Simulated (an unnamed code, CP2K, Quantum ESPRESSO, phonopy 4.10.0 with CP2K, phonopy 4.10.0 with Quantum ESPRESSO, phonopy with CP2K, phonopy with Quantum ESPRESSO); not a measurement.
**SiGe (P3m1): what a setting does to phonons from forces**

Wanted: convergence of finite-displacement phonons of SiGe (P3m1).

Main program and level: Quantum ESPRESSO 7.5; DFT LDA, plane waves, GBRV ultrasoft pseudopotentials (first level).

## 1. The starting structure

The cell holds 2 atoms: 1 Si and 1 Ge. Its edges and angles: a = 3.960 Å, b = 3.960 Å, c = 20.000 Å, α = 90.0°, β = 90.0°, γ = 120.0°. Vacuum lies along c.

## 2. A first look

A cheap run with smearing and empty bands tells whether the crystal has a gap, which sets the smearing width and the k meshes later on.

This step: DFT LDA, scalar-relativistic, plane waves, PAW; PAW set soft_1 (unnamed code).

input.yaml

```yaml
crystal:
  lattice:
    - [3.96, 0.0, 0.0]
    - [-1.98, 3.42946, 0.0]
    - [0.0, 0.0, 20.0]
  atoms:
    - { symbol: Si, position: [0.333333, 0.666667, 0.51375] }
    - { symbol: Ge, position: [0.666667, 0.333333, 0.48625] }
kpoints:
  mp_grid: { grid: [6, 6, 1] }
hamiltonian:
  xc: lda
  pseudopotentials: { kind: paw, paw: { folder: soft_1 }, xc_functional: pbe }
scf:
  occupations: { method: gaussian, width: 0.1 }
output:
  forces: true
  stress: true
  eigenvalues: true
```

The run is started by

```sh
dft run input.yaml --threads 4 --pin off --max-ram 9216MiB --backend cpu --events-out ev --progress --plain --runs-dir out
```

Numbers of over 12 decimals in the logs are rounded to 6 here.

The log of the run:

```text
Warning: the atoms were moved onto the symmetric positions of the space group found under crystal.symmetry.tolerance 1.0e-5 (fractional; no operation is sought that the atoms, as they stand in a round, miss by more than twice it, and no atom is moved by as much as it), and the run uses the moved positions. Before a round's move an operation carried an atom to 3.96e-6 Å from where it should land, the largest such dist [...]
Engine: dft, aarch64-unknown-linux-gnu
Pseudopotentials: kind: paw
Pseudopotential: Si, paw, valence charge 4, recommended cutoff 420 eV (normal), soft_1/Si.paw
Pseudopotential: Ge, paw, valence charge 14, recommended cutoff 420 eV (normal), soft_1/Ge.paw
Functional definition: SPW92
  exchange = slater_x
  correlation = pw_c
Crystal: 2 atoms, lattice volume = 271.613 Å³
Basis set: ecut = 420 eV, 5335 PW (Γ)
Bands: 13, of which v1, the nominal top of the filled ones, is band 9 counted from 1 (8 counted from 0)
[...]
E_ewald      = 1620.957358
  E_core_change = 1.992657  (= ΣΔE_core)
  E_smearing   = -0.006145  (= −TS)
  E_closure    = -0.000000  (closes the sum)
  Σ components = -4822.914373   (vs F -4822.914373, Δ=0.00e0)
--- Forces (eV/Å), atoms counted from 1 ---
  atom   1  Si     0.00000000    -0.00000000    -0.12296667
  atom   2  Ge     0.00000000     0.00000000     0.12282651
  max |Σ_I F_I| component: 1.40e-4 eV/Å
--- Stress (GPa, compression-positive) ---
       -0.925252      -0.000000       0.000000
       -0.000000      -0.925252      -0.000000
        0.000000      -0.000000      -0.039897
  P = ⅓ Tr σ = -0.6301 GPa (-6.301 kbar)
--- Band table (eV; the first three rows and the last of 7) ---
  k-point 0: bands = [... 5 lower, -14.1486, -6.0927, -3.7965, -3.7965, -2.0682, -0.3789, 0.5016, 0.5016]
  k-point 1: bands = [... 5 lower, -13.8424, -6.4601, -5.2961, -4.2971, -0.9702, -0.2637, 1.0163, 1.5669]
  k-point 2: bands = [... 5 lower, -12.9714, -8.7180, -4.9913, -4.7140, -1.6220, -0.8664, 1.7309, 2.9872]
  k-point 6: bands = [... 5 lower, -11.4710, -10.4994, -7.0476, -2.8739, -2.8457, 1.3111, 2.9350, 3.4269]
[key lines of the parts left out:]
SCF converged after 8 iterations
Free energy (F): -4822.914373 eV
Fermi energy:    -2.859808 eV
```

Run time: 0.93 s. Hardware: 4 threads of Arm Neoverse V1, shared host; peak memory 0.4 GiB; 3 s of CPU time.

Numbers from this step:

```
gap on the k-mesh : 0.02820 eV
area per atom     : 6.79 Å²
```

A gap of 0.028 eV on this mesh is too small to trust, so smearing is kept.

## 3. Relaxing the cell, Quantum ESPRESSO LDA

A level has its own equilibrium cell, which is sought here; levels that aren't relaxed below take the first one's cell. Plane waves with GBRV ultrasoft potentials: the basis doesn't move with the atoms and converges with the cutoff.

This step: DFT LDA, plane waves, GBRV ultrasoft pseudopotentials (Quantum ESPRESSO 7.5).

relax.py

```python
import os
import numpy as np
from ase.io import read, write
from ase.calculators.espresso import Espresso, EspressoProfile
from ase.constraints import FixSymmetry
from ase.optimize import BFGS
from ase.filters import FrechetCellFilter

def calculator(label):
    return Espresso(profile=EspressoProfile(command='mpirun -n 4 pw.x -nk 4', pseudo_dir=os.path.abspath('pseudo')), directory=label,
                    pseudopotentials={'Si': 'Si.upf', 'Ge': 'Ge.upf'}, kpts=(12, 12, 1),
                    input_data=dict(ecutwfc=61.0, ecutrho=366.0, occupations='smearing', smearing='fd', degauss=0.00735, conv_thr=1e-10,
                                    mixing_beta=0.7, electron_maxstep=200, tprnfor=True, tstress=True, disk_io='none'))

atoms = read('POSCAR')
atoms.set_constraint(FixSymmetry(atoms, symprec=1e-3))
atoms.calc = calculator('relax')
opt = BFGS(FrechetCellFilter(atoms, mask=[1, 1, 0, 0, 0, 1]), trajectory='relax.traj')
if not opt.run(fmax=0.002, steps=80):
    raise RuntimeError('relaxation not converged')
print('cell', atoms.cell.cellpar().round(4), 'volume per atom', round(atoms.get_volume() / len(atoms), 4))
```

POSCAR

```
Si Ge
 1.0000000000000000
     3.9600000000000000    0.0000000000000000    0.0000000000000000
    -1.9800000000000000    3.4294600000000002    0.0000000000000000
     0.0000000000000000    0.0000000000000000   20.0000000000000000
 Si  Ge 
   1   1
Direct
  0.3333330000000000  0.6666670000000001  0.5137500000000000
  0.6666670000000001  0.3333330000000000  0.4862500000000000
```

The run is started by

```sh
python relax.py
```

The log of the run:

```text
[clock times left out]
Step          Energy          fmax
BFGS:    0    -3028.773152        0.791918
BFGS:    1    -3028.789191        0.598076
BFGS:    2    -3028.808651        0.060962
BFGS:    3    -3028.808876        0.014401
BFGS:    4    -3028.808883        0.014141
BFGS:    5    -3028.808906        0.008686
BFGS:    6    -3028.808918        0.006444
BFGS:    7    -3028.808921        0.001671
cell [  3.8742   3.8742  20.      90.      90.     120.    ] volume per atom 129.9835
```

The steps of the relaxation:

| step | energy less that of the first step (eV) | largest force (eV/Å) | volume (Å³) |
| --- | --- | --- | --- |
| 1 | 0.0000 | 0.1233 | 271.61 |
| 2 | -0.0160 | 0.0914 | 268.56 |
| 3 | -0.0355 | 0.0287 | 259.36 |
| 4 | -0.0357 | 0.0144 | 260.22 |
| 5 | -0.0357 | 0.0141 | 260.16 |
| 6 | -0.0358 | 0.0087 | 259.96 |
| 7 | -0.0358 | 0.0033 | 259.93 |
| 8 | -0.0358 | 0.0002 | 259.97 |

| cell as run | before | after | change |
| --- | --- | --- | --- |
| a (Å) | 3.960 | 3.874 | -2.2 % |
| b (Å) | 3.960 | 3.874 | -2.2 % |

Final coordinates:

```xyz
2
Lattice="3.8742 0.0000 0.0000 -1.9371 3.3551 0.0000 0.0000 0.0000 20.0000" Properties=species:S:1:pos:R:3
Si    0.0000    2.2368   10.2720
Ge    1.9371    1.1184    9.7280
```

Numbers from this step:

| Item | Value |
| --- | --- |
| area per atom | 6.499 Å² |

The cutoff is raised for this step, since the stress converges more slowly than the forces and a low one would shrink the cell.

## 4. Displaced cells, Quantum ESPRESSO LDA (own cell)

At the zone centre all cells move alike, so single atoms of the unit cell are moved, by 0.02 Å along the few directions that symmetry leaves unlike. A plane-wave run of another program serves as the yardstick of the series.

forces.py

```python
import os
import numpy as np
from ase.io import read, write
from ase.calculators.espresso import Espresso, EspressoProfile
from glob import glob

def calculator(label):
    return Espresso(profile=EspressoProfile(command='mpirun -n 4 pw.x -nk 4', pseudo_dir=os.path.abspath('pseudo')), directory=label,
                    pseudopotentials={'Si': 'Si.upf', 'Ge': 'Ge.upf'}, kpts=(12, 12, 1),
                    input_data=dict(ecutwfc=45.0, ecutrho=270.0, occupations='smearing', smearing='fd', degauss=0.00735, conv_thr=1e-10,
                                    mixing_beta=0.7, electron_maxstep=200, tprnfor=True, tstress=False, disk_io='none'))

forces = []
for name in sorted(glob('POSCAR-*')):
    atoms = read(name, format='vasp')
    atoms.calc = calculator(name.replace('POSCAR', 'disp'))
    forces.append(atoms.get_forces())
    print(name, 'energy', round(atoms.get_potential_energy(), 6), 'eV  largest force', round(float(abs(forces[-1]).max()), 5), 'eV/A', flush=True)
np.save('forces.npy', np.array(forces))
```

POSCAR

```
Si Ge
 1.0000000000000000
     3.8741715360164592    0.0000000000000000    0.0000000000000000
    -1.9370857930082295    3.3551309543750754    0.0000000000000000
     0.0000000000000000    0.0000000000000000   20.0000000000000000
 Si  Ge 
   1   1
Direct
  0.3333333333333334  0.6666666666666666  0.5136011000000000
  0.6666666666666666  0.3333333333333334  0.4863989000000000
```

displace.py

```python
import phonopy
from phonopy.interface.calculator import read_crystal_structure, write_supercells_with_displacements

cell, info = read_crystal_structure('POSCAR', interface_mode='vasp')
ph = phonopy.Phonopy(cell, supercell_matrix=[1, 1, 1], primitive_matrix='P')
ph.generate_displacements(distance=0.02, is_diagonal=False)
write_supercells_with_displacements('vasp', ph.supercell, ph.supercells_with_displacements)
ph.save('phonopy_disp.yaml')
print(len(ph.supercells_with_displacements), 'displaced supercells of', len(ph.supercell), 'atoms')
```

The run is started by

```sh
python displace.py
python forces.py
```

The log of the run:

```text
POSCAR-001 energy -3028.801696 eV  largest force 0.29213 eV/A
POSCAR-002 energy -3028.804082 eV  largest force 0.05441 eV/A
POSCAR-003 energy -3028.804097 eV  largest force 0.05014 eV/A
POSCAR-004 energy -3028.801695 eV  largest force 0.29213 eV/A
POSCAR-005 energy -3028.804103 eV  largest force 0.05023 eV/A
POSCAR-006 energy -3028.804091 eV  largest force 0.05432 eV/A
```

The largest force components lie between 0.050 and 0.29 eV/Å. The forces are taken at 45 Ry, well under the cutoff of the relaxation, so they carry a larger basis error.

## 5. Force constants by phonopy, Quantum ESPRESSO LDA (own cell)

Forces over shifts give the constants, symmetry fills in the rest, and the drift of the forces is removed so that the acoustic modes vanish at Γ.

phonons.py

```python
import numpy as np
import phonopy

ph = phonopy.load('phonopy_disp.yaml', produce_fc=False, is_nac=False)
f = np.load('forces.npy')
ph.forces = f - f.mean(axis=1, keepdims=True)
ph.produce_force_constants()
ph.symmetrize_force_constants()
ph.run_qpoints([[0, 0, 0]])
print('THz', np.round(ph.qpoints.frequencies[0], 3))
ph.set_irreps([0, 0, 0], degeneracy_tolerance=0.05)
ph.show_irreps()
```

The run is started by

```sh
python phonons.py
```

The log of the run:

```text
THz [-0.    -0.     0.     5.616 13.276 13.276]

-------------------------------
  Irreducible representations
-------------------------------
q-point: [0. 0. 0.]
Point group: 3m
Point group at q-point: 3m

Original rotation matrices:

     1         2         3         4         5         6
 --------  --------  --------  --------  --------  --------
  1  0  0   0 -1  0  -1  1  0   0 -1  0  -1  1  0   1  0  0
  0  1  0   1 -1  0  -1  0  0  -1  0  0   0  1  0   1 -1  0
  0  0  1   0  0  1   0  0  1   0  0  1   0  0  1   0  0  1

Transformation matrix:

 1.000  0.000  0.000
 0.000  1.000  0.000
 0.000  0.000  1.000

Rotation matrices after transformation matrix:

     E        C3        C3        sgv       sgv       sgv
 --------  --------  --------  --------  --------  --------
  1  0  0   0 -1  0  -1  1  0   0 -1  0  -1  1  0   1  0  0
  0  1  0   1 -1  0  -1  0  0  -1  0  0   0  1  0   1 -1  0
  0  0  1   0  0  1   0  0  1   0  0  1   0  0  1   0  0  1

Character table:

  1 (  -0.000): Not found. Try adjusting tolerance value in IRREPS.
    ( 3,   0.0) ( 0,   0.0) ( 0,   0.0) ( 1,   0.0) ( 1,   0.0) ( 1,   0.0)

  4 (   5.616): A1
    ( 1,   0.0) ( 1,   0.0) ( 1,   0.0) ( 1,   0.0) ( 1,   0.0) ( 1,   0.0)

  5 (  13.276): E
    ( 2,   0.0) ( 1, 180.0) ( 1, 180.0) ( 0,   0.0) ( 0,   0.0) ( 0,   0.0)
```

Worked out from the results:

```yaml
highest_optical_zone_centre_mode_no_lo_to_term: 442.8 cm⁻¹
lowest_optical_zone_centre_mode: 187.3 cm⁻¹
```

No LO-TO term; unit eigenvectors of the mass-weighted matrix. Modes at Γ, with each element's share of the kinetic energy:

| mode | frequency (cm⁻¹) | Si % | Ge % |
| --- | --- | --- | --- |
| 1 | 0.0 | 28 | 72 |
| 2 | 0.0 | 28 | 72 |
| 3 | 0.0 | 28 | 72 |
| 4 | 187.3 | 72 | 28 |
| 5 | 442.8 | 72 | 28 |
| 6 | 442.8 | 72 | 28 |

Displacements in mode 4 (187.3 cm⁻¹), the largest set to 1:
```
Si1  0.00  0.00  1.00
Ge2  0.00  0.00 -0.39
```

Displacements in mode 6 (442.8 cm⁻¹), the largest set to 1:
```
Si1  1.00  0.00  0.00
Ge2 -0.39  0.00  0.00
```

The lowest optical mode at Γ lies at 187 cm⁻¹.

## 6. Displaced cells, shift 0.02 Å

A small shift can drown in the noise of the forces and a large one picks up anharmonic terms, so the shift is scanned. Gaussian orbitals (DZVP-MOLOPT-SR-GTH) carry the states and a plane-wave grid the density; both limit the forces.

This step: DFT LDA, Gaussian and plane waves, DZVP-MOLOPT-SR-GTH basis, GTH pseudopotentials (CP2K 2026.2).

forces.py

```python
import os
import numpy as np
from ase.io import read, write
from ase.units import Rydberg
from ase.calculators.cp2k import CP2K
from glob import glob

INP = '''&FORCE_EVAL
 &DFT
  &XC
   &XC_FUNCTIONAL PADE
   &END
  &END
  &MGRID
   REL_CUTOFF 60
  &END
  &QS
   EPS_DEFAULT 1E-12
  &END
  &KPOINTS
   SCHEME MONKHORST-PACK 12 12 1
   GAMMA_CENTERED T
  &END
  &SCF
   EPS_SCF 2E-8
   SCF_GUESS ATOMIC
   ADDED_MOS 8
   &DIAGONALIZATION
   &END
   &MIXING
    METHOD BROYDEN_MIXING
    ALPHA 0.2
    NBUFFER 10
   &END
   &SMEAR
    METHOD FERMI_DIRAC
    ELECTRONIC_TEMPERATURE 1160
   &END
  &END
 &END
&END'''

def calculator(label):
    return CP2K(command='mpirun -n 4 cp2k.psmp -s', label=label, xc=None, basis_set='DZVP-MOLOPT-SR-GTH', basis_set_file='BASIS_MOLOPT',
                potential_file='GTH_POTENTIALS', pseudo_potential='GTH-PADE', cutoff=800 * Rydberg, max_scf=200,
                stress_tensor=False, print_level='MEDIUM', inp=INP)

forces = []
for name in sorted(glob('POSCAR-*')):
    atoms = read(name, format='vasp')
    atoms.calc = calculator(name.replace('POSCAR', 'disp'))
    forces.append(atoms.get_forces())
    print(name, 'energy', round(atoms.get_potential_energy(), 6), 'eV  largest force', round(float(abs(forces[-1]).max()), 5), 'eV/A', flush=True)
    atoms.calc.close()
np.save('forces.npy', np.array(forces))
```

POSCAR is that of step 4.

displace.py is that of step 4.

The run is started by

```sh
python displace.py
python forces.py
```

The log of the run:

```text
POSCAR-001 energy -215.067134 eV  largest force 0.28724 eV/A
POSCAR-002 energy -215.069678 eV  largest force 0.04559 eV/A
POSCAR-003 energy -215.069227 eV  largest force 0.06493 eV/A
POSCAR-004 energy -215.067134 eV  largest force 0.28724 eV/A
POSCAR-005 energy -215.069227 eV  largest force 0.06493 eV/A
POSCAR-006 energy -215.069678 eV  largest force 0.04559 eV/A
```

The largest force components lie between 0.046 and 0.29 eV/Å.

## 7. Force constants by phonopy, shift 0.02 Å

phonons.py is that of step 5.

The run is started by

```sh
python phonons.py
```

The log of the run:

```text
THz [-0.    -0.     0.     5.774 13.164 13.164]

-------------------------------
  Irreducible representations
-------------------------------
q-point: [0. 0. 0.]
Point group: 3m
Point group at q-point: 3m

Original rotation matrices:

     1         2         3         4         5         6
 --------  --------  --------  --------  --------  --------
  1  0  0   0 -1  0  -1  1  0   0 -1  0  -1  1  0   1  0  0
  0  1  0   1 -1  0  -1  0  0  -1  0  0   0  1  0   1 -1  0
  0  0  1   0  0  1   0  0  1   0  0  1   0  0  1   0  0  1

Transformation matrix:

 1.000  0.000  0.000
 0.000  1.000  0.000
 0.000  0.000  1.000

Rotation matrices after transformation matrix:

     E        C3        C3        sgv       sgv       sgv
 --------  --------  --------  --------  --------  --------
  1  0  0   0 -1  0  -1  1  0   0 -1  0  -1  1  0   1  0  0
  0  1  0   1 -1  0  -1  0  0  -1  0  0   0  1  0   1 -1  0
  0  0  1   0  0  1   0  0  1   0  0  1   0  0  1   0  0  1

Character table:

  1 (  -0.000): Not found. Try adjusting tolerance value in IRREPS.
    ( 3,   0.0) ( 0,   0.0) ( 0,   0.0) ( 1,   0.0) ( 1,   0.0) ( 1,   0.0)

  4 (   5.774): A1
    ( 1,   0.0) ( 1,   0.0) ( 1,   0.0) ( 1,   0.0) ( 1,   0.0) ( 1,   0.0)

  5 (  13.164): E
    ( 2,   0.0) ( 1, 180.0) ( 1, 180.0) ( 0,   0.0) ( 0,   0.0) ( 0,   0.0)
```

The highest optical mode goes from 443 cm⁻¹ in the first run to 439 cm⁻¹ in the same cell.

## 8. Side by side: Quantum ESPRESSO LDA GBRV ultrasoft 45 (own cell) and CP2K LDA DZVP-MOLOPT-SR-GTH 800, shift 0.02 A

Modes are matched by rank at each shared wavevector, so modes of unlike symmetry can be paired where their order differs.

Worked out from the results:

```
root-mean-square difference : 4.31 cm⁻¹
largest difference          : 5.28 cm⁻¹
```

Mode numbers are those of the first run; the acoustic modes at Γ are left out. Frequencies side by side, by row:

| q (reciprocal lattice) | mode | Quantum ESPRESSO LDA GBRV ultrasoft 45 (own cell) (cm⁻¹) | CP2K LDA DZVP-MOLOPT-SR-GTH 800, shift 0.02 A (cm⁻¹) |
| --- | --- | --- | --- |
| 0 0 0 | 4 | 187.3 | 192.6 |
| 0 0 0 | 5 | 442.8 | 439.1 |
| 0 0 0 | 6 | 442.8 | 439.1 |

The largest difference on the solved modes is 5.3 cm⁻¹, 1.2 % of the first level's highest frequency, between 187 and 193 cm⁻¹ as paired by rank.

## 9. Displaced cells, shift 0.001 Å

forces.py is that of step 6.

POSCAR is that of step 6.

displace.py, as its differences from that of step 6:

```diff
@@ -5,3 +5,3 @@
 ph = phonopy.Phonopy(cell, supercell_matrix=[1, 1, 1], primitive_matrix='P')
-ph.generate_displacements(distance=0.02, is_diagonal=False)
+ph.generate_displacements(distance=0.001, is_diagonal=False)
 write_supercells_with_displacements('vasp', ph.supercell, ph.supercells_with_displacements)
```

The run is started by

```sh
python displace.py
python forces.py
```

The log of the run:

```text
POSCAR-001 energy -215.069998 eV  largest force 0.01436 eV/A
POSCAR-002 energy -215.070016 eV  largest force 0.00932 eV/A
POSCAR-003 energy -215.069992 eV  largest force 0.01485 eV/A
POSCAR-004 energy -215.069998 eV  largest force 0.01436 eV/A
POSCAR-005 energy -215.069992 eV  largest force 0.01485 eV/A
POSCAR-006 energy -215.070016 eV  largest force 0.00932 eV/A
```

The largest force components lie between 0.0093 and 0.015 eV/Å.

## 10. From forces to phonons, shift 0.001 Å

phonons.py is that of step 7.

The run is started by

```sh
python phonons.py
```

The log of the run:

```text
THz [-0.     0.     0.     5.774 13.162 13.162]

-------------------------------
  Irreducible representations
-------------------------------
q-point: [0. 0. 0.]
Point group: 3m
Point group at q-point: 3m

Original rotation matrices:

     1         2         3         4         5         6
 --------  --------  --------  --------  --------  --------
  1  0  0   0 -1  0  -1  1  0   0 -1  0  -1  1  0   1  0  0
  0  1  0   1 -1  0  -1  0  0  -1  0  0   0  1  0   1 -1  0
  0  0  1   0  0  1   0  0  1   0  0  1   0  0  1   0  0  1

Transformation matrix:

 1.000  0.000  0.000
 0.000  1.000  0.000
 0.000  0.000  1.000

Rotation matrices after transformation matrix:

     E        C3        C3        sgv       sgv       sgv
 --------  --------  --------  --------  --------  --------
  1  0  0   0 -1  0  -1  1  0   0 -1  0  -1  1  0   1  0  0
  0  1  0   1 -1  0  -1  0  0  -1  0  0   0  1  0   1 -1  0
  0  0  1   0  0  1   0  0  1   0  0  1   0  0  1   0  0  1

Character table:

  1 (  -0.000): Not found. Try adjusting tolerance value in IRREPS.
    ( 3,   0.0) ( 0,   0.0) ( 0,   0.0) ( 1,   0.0) ( 1,   0.0) ( 1,   0.0)

  4 (   5.774): A1
    ( 1,   0.0) ( 1,   0.0) ( 1,   0.0) ( 1,   0.0) ( 1,   0.0) ( 1,   0.0)

  5 (  13.162): E
    ( 2,   0.0) ( 1, 180.0) ( 1, 180.0) ( 0,   0.0) ( 0,   0.0) ( 0,   0.0)
```

The highest optical mode goes from 443 cm⁻¹ in the first run to 439 cm⁻¹ in the same cell.

## 11. Side by side: Quantum ESPRESSO LDA GBRV ultrasoft 45 (own cell) and CP2K LDA DZVP-MOLOPT-SR-GTH 800, shift 0.001 A

Modes are paired by rank here, not by symmetry.

Numbers from this step:

- root-mean-square difference: 4.36 cm⁻¹

Mode numbers are those of the first run; the acoustic modes at Γ are left out. Frequencies side by side, by row:

| q (reciprocal lattice) | mode | Quantum ESPRESSO LDA GBRV ultrasoft 45 (own cell) (cm⁻¹) | CP2K LDA DZVP-MOLOPT-SR-GTH 800, shift 0.001 A (cm⁻¹) |
| --- | --- | --- | --- |
| 0 0 0 | 4 | 187.3 | 192.6 |
| 0 0 0 | 5 | 442.8 | 439 |
| 0 0 0 | 6 | 442.8 | 439 |

The largest difference on the solved modes is 5.3 cm⁻¹, 1.2 % of the first level's highest frequency, between 187 and 193 cm⁻¹ as paired by rank.

[end of part 1 of 2]

[Host names and launcher messages were left out of these logs when they were recorded.]

[Logs are printed without paths, hosts, clocks, repeated set-up lines and the standing remarks that a program may print on its own settings, such as how far it seeks lower states.]

[Hosts, paths, dates, database ids (printed as entryN), source tags and the programs' standing remarks are cut or masked in the printed files.]
